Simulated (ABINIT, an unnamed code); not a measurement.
**CdWO4 (P2/c): changed settings of a GW run in ABINIT**

What do changed inputs do to GW on CdWO4 (P2/c)?

Method: LDA and many-body steps on it, plane waves, in ABINIT 10.8.3.

### 1. The starting structure

It takes space group P2/c (No. 13, monoclinic). Conventional cell: a = 5.040 Å, b = 5.870 Å, c = 5.084 Å, α = 90.00°, β = 91.48°, γ = 90.00°. Nearest to Cd lie 6 O at 2.20 to 2.43 Å. Nearest to W lie 6 O at 1.78 to 2.15 Å. O has 2 W at 1.92 to 2.15 Å and 1 Cd at 2.20 Å nearest. O has 1 W at 1.78 Å and 2 Cd at 2.28 to 2.43 Å nearest. Farther neighbours and most contacts between anions are not listed.

The cell and positions come from the Crystallography Open Database and are kept as given unless a step says otherwise. Spin-orbit coupling is left out unless a step names it.

### 2. Screening, 2×2×2 mesh, 197 bands, screening to 114.3 eV

This step: ABINIT 10.8.3; RPA screening on LDA, plane waves, norm-conserving pseudopotentials.

The RPA dielectric matrix is built and inverted for each q.

Input file run.abi:

```
acell 3*1.0 Angstrom
rprim 
  5.040000000000 -0.000000000000 -0.000000000000
  -0.000000000000 5.870100000000 -0.000000000000
  -0.130957318200 -0.000000000000 5.082413107100
ntypat 3
znucl 48 74 8
natom 12
typat 1 1 2 2 3 3 3 3 3 3 3 3
xred 
  0.500000000000 0.697290000000 0.250000000000
  0.500000000000 0.302710000000 0.750000000000
  -0.000000000000 0.178550000000 0.250000000000
  -0.000000000000 0.821450000000 0.750000000000
  0.201800000000 0.095500000000 0.950400000000
  0.798200000000 0.095500000000 0.549600000000
  0.798200000000 0.904500000000 0.049600000000
  0.201800000000 0.904500000000 0.450400000000
  0.242000000000 0.370300000000 0.383900000000
  0.758000000000 0.370300000000 0.116100000000
  0.758000000000 0.629700000000 0.616100000000
  0.242000000000 0.629700000000 0.883900000000
pp_dirpath "pseudos"
pseudos "Cd.upf, W.upf, O.upf"
ecut 47
ngkpt 2 2 2
nshiftk 1
shiftk 0 0 0
kptopt 1
chksymbreak 0
istwfk *1
occopt 1
irdwfk 1
optdriver 3
nband 197
ecuteps 4.2
inclvkb 2
awtr 1
symchi 1
indata_prefix "in"
outdata_prefix "out"
tmpdata_prefix "tmp"
```

Launch:

```sh
OMP_NUM_THREADS=1 mpirun -n 16 abinit run.abi > log
```

What it wrote:

```text
.Version 10.8.3 of ABINIT. v10.8.2 released Aug 2026.

 Symmetries : space group P2/c (# 13); Bravais mP (primitive monocl.)
[... echo of the input left out ...]
== DATASET  1 ==================================================================
-   mpi_nproc: 16, omp_nthreads: 1 (-1 if OMP is not activated)

--- !DatasetInfo
iteration_state: {dtset: 1, }
dimensions: {natom: 12, nkpt: 8, mband: 197, nsppol: 1, nspinor: 1, nspden: 1, mpw: 15656, }
cutoff_energies: {ecut:  47.0, pawecutdg:  -1.0, }
electrons: {nelect:   1.16000000E+02, charge:   0.00000000E+00, occopt:   1.00000000E+00, tsmear:   1.00000000E-02, }

 SCREENING: Calculation of the susceptibility and dielectric matrices

 Based on a program developped by R.W. Godby, V. Olevano, G. Onida, and L. Reining.
 Incorporated in ABINIT by V. Olevano, G.-M. Rignanese, and M. Torrent.
.Using double precision arithmetic ; gwpc =  8

[... cell and pseudopotentials left out ...]
--------------------------------------------------------------------------------

 ==== K-mesh for the wavefunctions ====
 Number of points in the irreducible wedge :     8
[... list of points left out ...]
 Together with  4 symmetry operations and time-reversal symmetry
 yields     8 points in the full Brillouin Zone.

 ==== Q-mesh for the screening function ====
 Number of points in the irreducible wedge :     8
[... list of points left out ...]
 Together with  4 symmetry operations and time-reversal symmetry
 yields     8 points in the full Brillouin Zone.

 setmesh: FFT mesh size selected  =    40x   45x   40
          total number of points  =        72000

 vcoul_init : cutoff-mode = AUXILIARY_FUNCTION
 q-points for optical limit:   1
     1)      0.000010    0.000020    0.000030

- screening: taking advantage of time-reversal symmetry
- Maximum band index for partially occupied states nbvw = 58
- Remaining bands to be divided among processors   nbcw = 139
- Number of bands treated by each node ~8

 Number of electrons calculated from density =  116.0000; Expected =  116.0000
 average of density, n =  0.114318
 r_s =    1.2782
 omega_plasma =   32.6147 [eV]

 calculating chi0 at frequencies [eV] :
  1    0.000000E+00    0.000000E+00
  2    0.000000E+00    3.261469E+01

--------------------------------------------------------------------------------
  q-point number  1        q = ( 0.000000, 0.000000, 0.000000) [r.l.u.]
--------------------------------------------------------------------------------
[... chi0 elements left out ...]
 For q-point:  0.000010 0.000020 0.000030
  dielectric constant =   5.0544
  dielectric constant without local fields =   5.7063

  Average fulfillment of the sum rule on Im[epsilon] for q-point    1 :     50.23  [%]
[... wings left out ...]
  q-point number  2        q = ( 0.500000, 0.000000, 0.000000) [r.l.u.]
--------------------------------------------------------------------------------
[... chi0 elements left out ...]
  Average fulfillment of the sum rule on Im[epsilon] for q-point    2 :     56.02  [%]

 [... 6 further q-points ...]
```

The job ended after 3.7 min (16 MPI ranks of Intel Xeon 6975P-C (Granite Rapids), shared host; peak memory 18 GiB; 59 min of CPU time).

This step gave:

| Quantity | Value |
| --- | --- |
| ε∞ with local fields, on this mesh, along the program's q direction | 5.054 |
| the same without local fields | 5.706 |
| plasma frequency | 32.61 eV |
| plane waves in the screening matrix | 407 |

Local fields lower ε∞ by 11 %. On a Γ-centred mesh this coarse the value itself is usually too large, while a short band sum pulls it down.

### 3. Base

The self-energy is evaluated for the states that the input lists, and the levels follow from it, in one-shot runs by the linearised quasiparticle equation.

This step: G0W0 on LDA, plane waves, norm-conserving pseudopotentials.

run.abi, as its differences from that of step 2:

```diff
@@ -33,8 +33,17 @@
 irdwfk 1
-optdriver 3
+optdriver 4
 nband 197
+gwcalctyp 0
+ecutsigx 47
+symsigma 1
+nkptgw 2
+kptgw 
+  0.0000000000 0.5000000000 0.0000000000
+  0.0000000000 0.0000000000 0.0000000000
+bdgw 
+  57 61
+  57 60
 ecuteps 4.2
-inclvkb 2
-awtr 1
-symchi 1
+irdscr 1
+ppmodel 1
 indata_prefix "in"
```

What it wrote:

```text
.Version 10.8.3 of ABINIT. v10.8.2 released Aug 2026.

 Symmetries : space group P2/c (# 13); Bravais mP (primitive monocl.)
[... echo of the input left out ...]
== DATASET  1 ==================================================================
-   mpi_nproc: 16, omp_nthreads: 1 (-1 if OMP is not activated)

--- !DatasetInfo
iteration_state: {dtset: 1, }
dimensions: {natom: 12, nkpt: 8, mband: 197, nsppol: 1, nspinor: 1, nspden: 1, mpw: 15656, }
cutoff_energies: {ecut:  47.0, pawecutdg:  -1.0, }
electrons: {nelect:   1.16000000E+02, charge:   0.00000000E+00, occopt:   1.00000000E+00, tsmear:   1.00000000E-02, }

 SIGMA: Calculation of the GW corrections

 Based on a program developped by R.W. Godby, V. Olevano, G. Onida, and L. Reining.
 Incorporated in ABINIT by V. Olevano, G.-M. Rignanese, and M. Torrent.
.Using double precision arithmetic ; gwpc =  8

[... cell and pseudopotentials left out ...]
--------------------------------------------------------------------------------

 ==== K-mesh for the wavefunctions ====
 Number of points in the irreducible wedge :     8
[... list of points left out ...]
 Together with  4 symmetry operations and time-reversal symmetry
 yields     8 points in the full Brillouin Zone.

 ==== Q-mesh for screening function ====
 Number of points in the irreducible wedge :     8
[... list of points left out ...]
 Together with  4 symmetry operations and time-reversal symmetry
 yields     8 points in the full Brillouin Zone.

 vcoul_init : cutoff-mode = AUXILIARY_FUNCTION
 q-points for optical limit:   1
     1)      0.000010    0.000020    0.000030
 setmesh: FFT mesh size selected  =    60x   72x   60
          total number of points  =       259200

 Number of electrons calculated from density =  116.0000; Expected =  116.0000
 average of density, n =  0.114318
 r_s =    1.2782
 omega_plasma =   32.6147 [eV]

 === KS Band Gaps ===
  >>>> For spin  1
   Minimum direct gap =   2.9976 [eV], located at k-point      :   0.0000  0.5000  0.0000
   Fundamental gap    =   2.9976 [eV], Top of valence bands at :   0.0000  0.5000  0.0000
                                       Bottom of conduction at :   0.0000  0.5000  0.0000
 SIGMA fundamental parameters:
 PLASMON POLE MODEL  1
 number of plane-waves for SigmaX                15641
 number of plane-waves for SigmaC and W            407
 number of plane-waves for wavefunctions         15641
 number of bands                                   197
 number of independent spin polarizations            1
 number of spinorial components                      1
 number of k-points in IBZ                           8
 number of q-points in IBZ                           8
 number of symmetry operations                       4
 number of k-points in BZ                            8
 number of q-points in BZ                            8
 number of frequencies for dSigma/dE                 9
 frequency step for dSigma/dE [eV]                0.25
 number of omega for Sigma on real axis              0
 max omega for Sigma on real axis  [eV]           0.00
 zcut for avoiding poles [eV]                     0.10

 EPSILON^-1 parameters (SCR file):
 dimension of the eps^-1 matrix on file            407
 dimension of the eps^-1 matrix used               407
 number of plane-waves for wavefunctions         15641
 number of bands                                   197
 number of q-points in IBZ                           8
 number of frequencies                               2
 number of real frequencies                          1
 number of imag frequencies                          1

 matrix elements of self-energy operator (all in [eV])

 Perturbative Calculation

--- !SelfEnergy_ee
iteration_state: {dtset: 1, }
kpoint     : [   0.000,    0.500,    0.000, ]
spin       : 1
KS_gap     :    2.998
QP_gap     :    4.828
Delta_QP_KS:    1.831
data: !SigmaeeData |
     Band     E0 <VxcDFT>   SigX SigC(E0)      Z dSigC/dE  Sig(E)    E-E0       E
       57   4.958 -19.439 -24.445   4.937   0.780  -0.283 -19.492  -0.053   4.905
       58   5.524 -20.960 -25.788   4.830   0.789  -0.267 -20.958   0.001   5.525
       59   8.521 -17.109 -11.449  -3.446   0.828  -0.208 -15.277   1.832  10.353
       60   9.410 -16.657 -11.695  -3.413   0.822  -0.216 -15.383   1.274  10.684
       61   9.411 -18.189 -11.695  -3.413   0.822  -0.216 -15.655   2.534  11.945

--- !SelfEnergy_ee
iteration_state: {dtset: 1, }
kpoint     : [   0.000,    0.000,    0.000, ]
spin       : 1
KS_gap     :    3.643
QP_gap     :    5.483
Delta_QP_KS:    1.840
data: !SigmaeeData |
     Band     E0 <VxcDFT>   SigX SigC(E0)      Z dSigC/dE  Sig(E)    E-E0       E
       57   5.217 -19.763 -24.770   4.976   0.779  -0.283 -19.787  -0.024   5.193
       58   5.262 -20.830 -25.536   4.685   0.790  -0.265 -20.847  -0.017   5.245
       59   8.904 -17.169 -11.869  -3.086   0.823  -0.215 -15.345   1.823  10.728
       60   9.354 -18.087 -12.337  -3.350   0.819  -0.221 -16.122   1.965  11.319

== END DATASET(S) ==============================================================
================================================================================

 -outvars: echo values of variables after computation  --------
           etotal      0.0000000000E+00
            nband         197
             nkpt           8
          spgroup          13
 [... the other variables as echoed above ...]

 Calculation completed.
```

The job ended after 20 s (16 MPI ranks; peak memory 6.2 GiB; 5.1 min of CPU time).

Numbers from this step:

| Property | Result |
| --- | --- |
| G0W0 gap on the points computed | 4.828 eV |
| starting gap on the mesh | 2.998 eV |
| k of the valence top | 0, 0.5, 0 |
| k of the conduction bottom | 0, 0.5, 0 |
| Z at the valence top | 0.789 |
| Z at the conduction bottom | 0.828 |
| least direct G0W0 gap on the computed points | 4.828 eV |

The gap on the mesh goes from 3.00 eV to 4.83 eV, a correction of +1.83 eV.

### 4. Scissors in G

run.abi, as its differences from that of step 3:

```diff
@@ -48,2 +48,3 @@
 ppmodel 1
+mbpt_sciss 0.5 eV
 indata_prefix "in"
```

What it wrote:

```text
.Version 10.8.3 of ABINIT. v10.8.2 released Aug 2026.

 Symmetries : space group P2/c (# 13); Bravais mP (primitive monocl.)
[... echo of the input left out ...]
== DATASET  1 ==================================================================
-   mpi_nproc: 16, omp_nthreads: 1 (-1 if OMP is not activated)

--- !DatasetInfo
iteration_state: {dtset: 1, }
dimensions: {natom: 12, nkpt: 8, mband: 197, nsppol: 1, nspinor: 1, nspden: 1, mpw: 15656, }
cutoff_energies: {ecut:  47.0, pawecutdg:  -1.0, }
electrons: {nelect:   1.16000000E+02, charge:   0.00000000E+00, occopt:   1.00000000E+00, tsmear:   1.00000000E-02, }

 SIGMA: Calculation of the GW corrections

 Based on a program developped by R.W. Godby, V. Olevano, G. Onida, and L. Reining.
 Incorporated in ABINIT by V. Olevano, G.-M. Rignanese, and M. Torrent.
.Using double precision arithmetic ; gwpc =  8

[... cell and pseudopotentials left out ...]
--------------------------------------------------------------------------------

 ==== K-mesh for the wavefunctions ====
 Number of points in the irreducible wedge :     8
[... list of points left out ...]
 Together with  4 symmetry operations and time-reversal symmetry
 yields     8 points in the full Brillouin Zone.

 ==== Q-mesh for screening function ====
 Number of points in the irreducible wedge :     8
[... list of points left out ...]
 Together with  4 symmetry operations and time-reversal symmetry
 yields     8 points in the full Brillouin Zone.

 vcoul_init : cutoff-mode = AUXILIARY_FUNCTION
 q-points for optical limit:   1
     1)      0.000010    0.000020    0.000030
 setmesh: FFT mesh size selected  =    60x   72x   60
          total number of points  =       259200

 Number of electrons calculated from density =  116.0000; Expected =  116.0000
[...]
max omega for Sigma on real axis  [eV]           0.00
 zcut for avoiding poles [eV]                     0.10
 scissor energy [eV]                              0.50

 EPSILON^-1 parameters (SCR file):
 dimension of the eps^-1 matrix on file            407
 dimension of the eps^-1 matrix used               407
 number of plane-waves for wavefunctions         15641
 number of bands                                   197
 number of q-points in IBZ                           8
 number of frequencies                               2
 number of real frequencies                          1
 number of imag frequencies                          1

 matrix elements of self-energy operator (all in [eV])

 Perturbative Calculation

--- !SelfEnergy_ee
iteration_state: {dtset: 1, }
kpoint     : [   0.000,    0.500,    0.000, ]
spin       : 1
KS_gap     :    2.998
QP_gap     :    4.883
Delta_QP_KS:    1.885
data: !SigmaeeData |
     Band     E0 <VxcDFT>   SigX SigC(E0)      Z dSigC/dE  Sig(E)    E-E0       E
       57   4.958 -19.439 -24.445   4.958   0.780  -0.282 -19.476  -0.037   4.921
       58   5.524 -20.960 -25.788   4.850   0.790  -0.266 -20.943   0.017   5.541
       59   8.521 -17.109 -11.449  -3.467   0.829  -0.207 -15.206   1.902  10.423
[...]
--- !SelfEnergy_ee
iteration_state: {dtset: 1, }
kpoint     : [   0.000,    0.000,    0.000, ]
spin       : 1
KS_gap     :    3.643
QP_gap     :    5.536
Delta_QP_KS:    1.893
data: !SigmaeeData |
     Band     E0 <VxcDFT>   SigX SigC(E0)      Z dSigC/dE  Sig(E)    E-E0       E
[...]
59   8.904 -17.169 -11.869  -3.111   0.824  -0.213 -15.276   1.893  10.797
       60   9.354 -18.087 -12.337  -3.374   0.820  -0.220 -16.049   2.038  11.392

== END DATASET(S) ==============================================================
================================================================================

 -outvars: echo values of variables after computation  --------
           etotal      0.0000000000E+00
            nband         197
             nkpt           8
          spgroup          13
 [... the other variables as echoed above ...]

 Calculation completed.
```

It took 21 s on 16 MPI ranks; peak memory 6.2 GiB; 5.4 min of CPU time.

Numbers from this step:

- G0W0 gap on the points computed: 4.882 eV
- starting gap on the mesh: 2.998 eV
- k of the valence top: 0, 0.5, 0
- k of the conduction bottom: 0, 0.5, 0
- Z at the valence top: 0.79
- Z at the conduction bottom: 0.829
- least direct G0W0 gap on the computed points: 4.882 eV

[end of part 1 of 2]

[Paths, hosts, dates, memory and timing lines, banners, echoed tables and standing remarks are left out of the program output.]

[Logs are printed without paths, hosts, clocks, repeated set-up lines and the standing remarks that a program may print on its own settings, such as how far it seeks lower states.]

[Runs of the session that timed out or met a known fault of the program may be left out.]

[Hosts, paths, dates, database ids (printed as entryN), source tags and the programs' standing remarks are cut or masked in the printed files.]

[G0W0 gaps are taken among the corrected bands and points alone; a level outside them can change the order at an edge.]

[Where the unnamed code stands beside ABINIT at settings called matched, ABINIT's density can come from a denser mesh and the files from another edition; pairs whose starting gaps differed by over 0.03 eV were left out, so agreement reads better than it is.]
